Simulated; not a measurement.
## NiTe2 monolayer: does it carry moments?

Several magnetic starts are tried on NiTe2 monolayer.

Program: an electronic-structure code. Level of theory: PBE with U = 5.4 eV on Ni d, ortho-atomic projectors; plane waves, U on orthogonalised atomic orbitals unless named otherwise, collinear spin, no spin–orbit coupling. Results are calculated unless marked as measured.

## 1. The structure

The cell holds 3 atoms: 1 Ni and 2 Te. Its edges and angles: a = 3.861 Å, b = 3.861 Å, c = 17.648 Å, α = 90.0°, β = 90.0°, γ = 120.0°. It derives from NiTe2. one layer cut from the bulk crystal, unrelaxed, 15 A of vacuum. Vacuum lies along c.

## 2. A first run with parallel moments

One run in the crystal's own cell, under PBE with U = 5.4 eV on Ni d, ortho-atomic projectors, shows which elements keep a moment. Transition or f elements with 0.3 μB or more enter the spin model; moments induced on other atoms do not.

Input file input.yaml:

```yaml
crystal:
  lattice:
    - [3.860999951, 0.0, 0.0]
    - [-1.930499976, 3.343724042, 0.0]
    - [0.0, 0.0, 17.6485]
  atoms:
    - { symbol: Ni, position: [0.0, 0.0, 0.5], spin: 2.0 }
    - { symbol: Te, position: [0.666666667, 0.333333333, 0.575035] }
    - { symbol: Te, position: [0.333333333, 0.666666667, 0.424965] }
magnetization:
  spin_polarized: true
kpoints:
  mp_grid: { grid: [8, 8, 1] }
hamiltonian:
  xc: pbe
  hubbard:
    sites: [{ species: Ni, l: d, u_eff: 5.4 }]
    projectors: ortho-atomic
scf:
  occupations: { method: fermi_dirac, width: 0.05 }
output:
  eigenvalues: true
```

Run with:

```sh
$ dft run input.yaml --threads 4 --pin off --max-ram 8192MiB --backend cpu --events-out ev --progress --plain --runs-dir out
```

Numbers of over 12 decimals in the logs are rounded to 6 here.

What it wrote:

```text
Engine: dft, aarch64-unknown-linux-gnu
Pseudopotentials: kind: paw
Pseudopotential: Ni, paw, valence charge 18, recommended cutoff 420 eV (normal), Ni.paw
Pseudopotential: Te, paw, valence charge 16, recommended cutoff 420 eV (normal), Te.paw
Functional definition: PBE
  parameter kappa = 0.804
  parameter beta = 0.066725
  exchange = pbe_x(kappa = kappa, mu = beta*pi^2/3)
  correlation = pbe_c(beta = beta)
Crystal: 3 atoms, lattice volume = 227.844 Å³
Basis set: ecut = 420 eV, 4475 PW (Γ)
Bands: 32, of which v1, the nominal top of the filled ones, is band 25 counted from 1 (24 counted from 0)
Symmetry: 12 space group operations
Space group: P-3m1 (ITA 164), of the structure as read, at distance tolerance 6.1e-5 Å
Magnetic group: BNS 164.85 (UNI 1315), of the structure as read, at distance tolerance 6.1e-5 Å
k-points: 10 of 64
Non-local potential: Ni, projectors of the file, l = 0: 3, l = 1: 2, l = 2: 3, l = 3: 1
Non-local potential: Te, projectors of the file, l = 0: 2, l = 1: 2, l = 2: 2, l = 3: 2
PAW form: soft (Blöchl's): semilocal exchange-correlation on the pseudo side does not see the compensation charge
PAW one-centre angular grid: Ni, 590 points (default); XC on 64 Gauss nodes
PAW one-centre angular grid: Te, 590 points (default); XC on 64 Gauss nodes
Initial density: superposition of atomic densities (neutral atoms: chi_scale 0, normalization atom)
Starting moments: Σ|m| = 2 μB on 1 of 3 sites
Initial wavefunctions: pseudopotential atomic-orbital guess
Functional: x = pbe(κ = 0.804, μ = 0.219515), c = pbe(β = 0.066725)
SCF iter   1: F=—  HF=-19798.810430 eV  |F-HF|=—  |Δ(HF+E_count)|=         —  Δρ=9.32e-2 (↑1.01e-2 ↓9.32e-2)  dr2=1.95e1  dr2_m=5.12e0  M=0.268 μB ∫|m|=0.405 μB  β_m=0.30  ethr=3.10e-3  ⟨swp⟩=9.4  Hψ=3292  notcnv=0  defer=2
preconditioner: auto → none  [metal: Δε(μ)=0.054 eV  Ē_g=10.282 eV  σ=0.050 eV  W_gap=0.26  n_scr=40 (ndim 8)  ℏωp=11.5 eV  f_vac=0.638  D(μ)=2.77/eV (n_scr^D=8)  sad-step TF]
SCF iter   2: F=—  HF=-19797.701460 eV  |F-HF|=—  |Δ(HF+E_count)|=    1.11e0  Δρ=4.00e-2 (↑4.00e-2 ↓1.58e-2)  dr2=1.72e0  dr2_m=1.18e0  M=0.189 μB ∫|m|=1.036 μB  β_m=0.30  ethr=3.10e-3  ⟨swp⟩=3.2  Hψ=1648  notcnv=0  defer=20
SCF iter   3: F=—  HF=-19797.423725 eV  |F-HF|=—  |Δ(HF+E_count)|=   2.78e-1  Δρ=2.07e-2 (↑2.01e-2 ↓2.07e-2)  dr2=2.38e-1  dr2_m=8.02e-1  M=0.192 μB ∫|m|=0.876 μB  β_m=0.30  ethr=3.10e-3  ⟨swp⟩=3.0  Hψ=1417  notcnv=0  defer=23
SCF iter   4: F=—  HF=-19797.535676 eV  |F-HF|=—  |Δ(HF+E_count)|=   1.12e-1  Δρ=1.52e-2 (↑1.49e-2 ↓1.52e-2)  dr2=4.02e-2  dr2_m=4.52e-1  M=0.154 μB ∫|m|=0.868 μB  β_m=0.30  ethr=4.77e-4  ⟨swp⟩=2.4  Hψ=1043  notcnv=0  defer=23
[...]
SCF iter   9: F=—  HF=-19797.768666 eV  |F-HF|=—  |Δ(HF+E_count)|=   2.52e-1  Δρ=3.41e-3 (↑2.98e-3 ↓3.41e-3)  dr2=5.16e-4  dr2_m=2.13e-2  M=0.078 μB ∫|m|=0.719 μB  β_m=0.71  ethr=6.01e-6  ⟨swp⟩=4.5  Hψ=1845  notcnv=0  defer=21
[...]
SCF 1 converged in 25 iterations: F = -19797.785848 eV  dr2 = 1.06e-11
[...]
Starting moments: Σ|m| = 2 μB on 1 of 3 sites; this step starts from the density that it was given
[...]
an SCF along what the orbitals of the run's state read of its open shells (or to have them read: on a GPU, or by another smearing), with the run's symmetry operations kept, reached no lower state that the run goes on to. This is no proof of a minimum
Symmetry: 1 space group operations
k-points: 34 of 64 (time reversal used)
[...]
an SCF from ferromagnetic starting moments (2.00, 0.00, 0.00 Bohr magnetons, atom by atom) was given up at its iteration 17, 0.01 meV above the state that the run had reached, since its moments had collapsed: that state stands; the SCF set out from the atoms and, under a Hubbard term, can stand on another filling of the shells than the run's state, so that by this SCF it is not known whether that order lies lower
SCF converged after 25 iterations
Magnetization: 0.0153 μB (25.0076 up, 24.9924 down)
Absolute magnetization: 0.0447 μB (∫|ρ↑−ρ↓|, with the PAW one-centre terms)
Spin contamination: 0.0005 ħ² per cell (⟨S²⟩ above its minimum at these occupations)
Per-site moments (μB) at R_I (Å): [(0.027109, 1.069542), (-0.00327674, 1.069542), (-0.00327674, 1.069542)]
Free energy (F): -19797.785848 eV
Harris-Foulkes:  -19797.785848 eV  (|F-HF|=1.09e-11)
Internal energy: -19797.774889 eV  (E = F + TS)
E sigma→0 (E₀):  -19797.780368 eV
Entropy (-TS):   -0.010959 eV (-3.653 meV/atom)
Fermi energy:    0.525232 eV
--- Per-component energies (eV) ---
  E_band       = -1402.190548
  E_kinetic    = 645.861187
  E_local      = -37382.567192  (includes V_loc(G=0)·N_el)
  E_nonlocal   = 22.504855
  E_hartree    = 18472.913995
  E_xc         = -332.173963
  E_vxc        = -315.981375  (∫ρ·V_xc dr)
  E_hubbard    = 2.182221  (on-site DFT+U / exact-exchange correction)
  E_vhub       = -19.942875  (the Hubbard potential's part of the band-sum identity)
  E_paw        = -10961.451232  (= ΣΔE_a)
  E_vpaw       = -1297.893459  (= ΣTr[D̂ρ^β])
  E_aug_tail   = 0.000149  (compensation charges beyond the density's cutoff)
  E_ewald      = 9734.955091
  E_smearing   = -0.010959  (= −TS)
  E_closure    = 0.000000  (closes the sum)
  Σ components = -19797.785848   (vs F -19797.785848, Δ=0.00e0)
--- Band table (eV; the first three rows and the last of 20) ---
  k-point 0 ↑: bands = [... 21 lower, -2.0168, -0.0456, 0.8239, 0.8239, 1.9008, 1.9008, 4.2712, 4.5863, ... 3 higher]
  k-point 1 ↑: bands = [... 21 lower, -2.0931, -0.2823, 0.2192, 0.3638, 1.1842, 1.9455, 4.5252, 4.8493, ... 3 higher]
  k-point 2 ↑: bands = [... 21 lower, -2.4152, -1.5624, -0.4931, -0.0924, 0.7450, 1.9033, 4.5979, 5.1275, ... 3 higher]
  k-point 9 ↓: bands = [... 21 lower, -2.6047, -2.5035, -1.8603, -1.6054, 0.7782, 1.1397, 5.2189, 6.6486, ... 3 higher]
Occupation matrices written to <dir>
```

Wall time 33 s (4 threads of Arm Neoverse V2, shared host); peak memory 0.81 GiB; 2.1 min of CPU time.

The column dr2 measures how far the density is from self-consistency, as an energy; F and HF (Harris–Foulkes) agree once it is small.

No atom keeps a moment above 0.05 μB.

The run ends non-magnetic; no element reaches 0.3 μB.

## 3. Parallel start

The parallel start is run again with a narrower occupation width, which is kinder to small moments.

Edit input.yaml of step 2 so:

```diff
@@ -19,3 +19,3 @@
 scf:
-  occupations: { method: fermi_dirac, width: 0.05 }
+  occupations: { method: fermi_dirac, width: 0.04 }
 output:
```

What it wrote:

```text
[...]
Crystal: 3 atoms, lattice volume = 227.844 Å³
Basis set: ecut = 420 eV, 4475 PW (Γ)
Bands: 32, of which v1, the nominal top of the filled ones, is band 25 counted from 1 (24 counted from 0)
Symmetry: 12 space group operations
[...]
k-points: 10 of 64
[...]
Starting moments: Σ|m| = 2 μB on 1 of 3 sites
[...]
SCF iter   1: F=—  HF=-19798.806329 eV  |F-HF|=—  |Δ(HF+E_count)|=         —  Δρ=9.33e-2 (↑1.01e-2 ↓9.33e-2)  dr2=1.95e1  dr2_m=5.12e0  M=0.263 μB ∫|m|=0.405 μB  β_m=0.30  ethr=3.10e-3  ⟨swp⟩=9.7  Hψ=3309  notcnv=0
[...]
SCF iter  20: F=-19797.784021 eV  HF=-19797.784021 eV  |F-HF|=2.18e-11  |Δ(HF+E_count)|=   3.32e-8  Δρ=2.55e-7 (↑1.60e-7 ↓2.55e-7)  dr2=1.76e-10  dr2_m=5.47e-11  M=0.052 μB ∫|m|=0.152 μB  ethr=1.43e-10  ⟨swp⟩=1.1  Hψ=1846  notcnv=0
SCF 1 converged in 20 iterations: F = -19797.784021 eV  dr2 = 1.76e-10
[...]
Symmetry: 1 space group operations
k-points: 34 of 64 (time reversal used)
[...]
SCF converged after 20 iterations
Magnetization: 0.0521 μB (25.0260 up, 24.9740 down)
Absolute magnetization: 0.1522 μB (∫|ρ↑−ρ↓|, with the PAW one-centre terms)
[...]
Per-site moments (μB) at R_I (Å): [(0.092269, 1.069542), (-0.011163, 1.069542), (-0.011163, 1.069542)]
Free energy (F): -19797.784021 eV
[...]
Internal energy: -19797.778075 eV  (E = F + TS)
E sigma→0 (E₀):  -19797.781048 eV
Entropy (-TS):   -0.005947 eV (-1.982 meV/atom)
Fermi energy:    0.515008 eV
[...]
--- Band table (eV; the first three rows and the last of 20) ---
  k-point 0 ↑: bands = [... 21 lower, -2.0332, -0.0378, 0.8289, 0.8289, 1.8685, 1.8685, 4.2726, 4.5876, ... 3 higher]
  k-point 1 ↑: bands = [... 21 lower, -2.1079, -0.2889, 0.2248, 0.3620, 1.1533, 1.9181, 4.5266, 4.8511, ... 3 higher]
  k-point 2 ↑: bands = [... 21 lower, -2.4322, -1.5854, -0.4991, -0.1147, 0.7261, 1.8760, 4.5946, 5.1276, ... 3 higher]
  k-point 9 ↓: bands = [... 21 lower, -2.5424, -2.4908, -1.8342, -1.6008, 0.8149, 1.1706, 5.2184, 6.6494, ... 3 higher]
Occupation matrices written to <dir>
```

Wall time 18 s (4 threads); peak memory 0.78 GiB; 69 s of CPU time.

Spin moment in the sphere by atom:

| atom | spin moment in the sphere (μB) |
| --- | --- |
| Ni1 | 0.0923 |
| Te2 | -0.0112 |
| Te3 | -0.0112 |

The run ends weakly magnetic.

## 4. Compensated q=(0,1/2,0) +− start

Some crystals lose a parallel moment but keep an opposed one, so this pattern is tried.

input.yaml, the sections that differ from step 3:

```yaml
crystal:
  lattice:
    - [3.860999951, 0.0, 0.0]
    - [-3.860999952, 6.687448084, 0.0]
    - [0.0, 0.0, 17.6485]
  atoms:
    - { symbol: Ni, position: [0.0, 0.0, 0.5], spin: 2.0 }
    - { symbol: Ni, position: [0.0, 0.5, 0.5], spin: -2.0 }
    - { symbol: Te, position: [0.666666667, 0.1666666665, 0.575035] }
    - { symbol: Te, position: [0.666666667, 0.6666666665, 0.575035] }
    - { symbol: Te, position: [0.333333333, 0.3333333335, 0.424965] }
    - { symbol: Te, position: [0.333333333, 0.8333333335, 0.424965] }
kpoints:
  mp_grid: { grid: [8, 4, 1] }
output:
  eigenvalues: true
  write_density: true
  write_potential: true
  elf: true
  volumetric_format: npy
# magnetization, hamiltonian, scf: as in step 3
```

What it wrote:

```text
[...]
Crystal: 6 atoms, lattice volume = 455.688 Å³
Basis set: ecut = 420 eV, 8897 PW (Γ)
Bands: 63, of which v1, the nominal top of the filled ones, is band 50 counted from 1 (49 counted from 0)
Symmetry: 4 space group operations
[...]
k-points: 13 of 32
[...]
Starting moments: Σ|m| = 4 μB on 2 of 6 sites
[...]
k-point 0 ↑: bands = [... 46 lower, -1.2512, -0.0479, 0.8224, 0.8224, 1.2554, 1.7991, 1.9135, 1.9135, ... 9 higher]
  k-point 1 ↑: bands = [... 46 lower, -0.9401, -0.2801, 0.2176, 0.3646, 1.1511, 1.1967, 1.8336, 1.9566, ... 9 higher]
  k-point 2 ↑: bands = [... 46 lower, -0.4909, -0.4909, -0.0837, -0.0836, 0.7533, 0.7534, 1.9145, 1.9145, ... 9 higher]
  k-point 12 ↓: bands = [... 46 lower, -1.9742, -1.9741, -0.9632, -0.9632, 0.5445, 0.5446, 1.4152, 1.4153, ... 9 higher]
Occupation matrices written to <dir>
[key lines of the parts left out:]
SCF converged after 23 iterations
Magnetization: 0.0000 μB (50.0000 up, 50.0000 down)
Free energy (F): -39595.567763 eV
Fermi energy:    0.523893 eV
```

Wall time 2.4 min (4 threads); peak memory 2.2 GiB.

No atom keeps a moment above 0.05 μB.

The run ends non-magnetic.

## 5. What came out

| Quantity | Value |
| --- | --- |
| start “parallel +” | weakly magnetic, largest moment 0.092 μB, 0.0 meV an atom |
| start “compensated q=(0,1/2,0) +−” | non-magnetic, largest moment 0 μB, 0.2 meV an atom |

**Reading.** NiTe2 monolayer kept no moment of 0.3 μB in the first parallel run. Of the further starts the lowest ends weakly magnetic, with moments up to 0.09 μB. Moments of this size hang on the mesh and the occupation width. Energies are taken at zero occupation width, and those of different cells carry their own mesh errors.

[Logs and program files are shortened in this print: banners, set-up blocks, solver, clock and traceback lines can be left out without a mark of their own.]

[Logs are printed without paths, hosts, clocks, repeated set-up lines and the standing remarks that a program may print on its own settings, such as how far it seeks lower states.]

[Hosts, paths, dates, database ids (printed as entryN), source tags and the programs' standing remarks are cut or masked in the printed files.]

[Where a cell is said to come from a database of computed structures, the database is the Materials Project.]
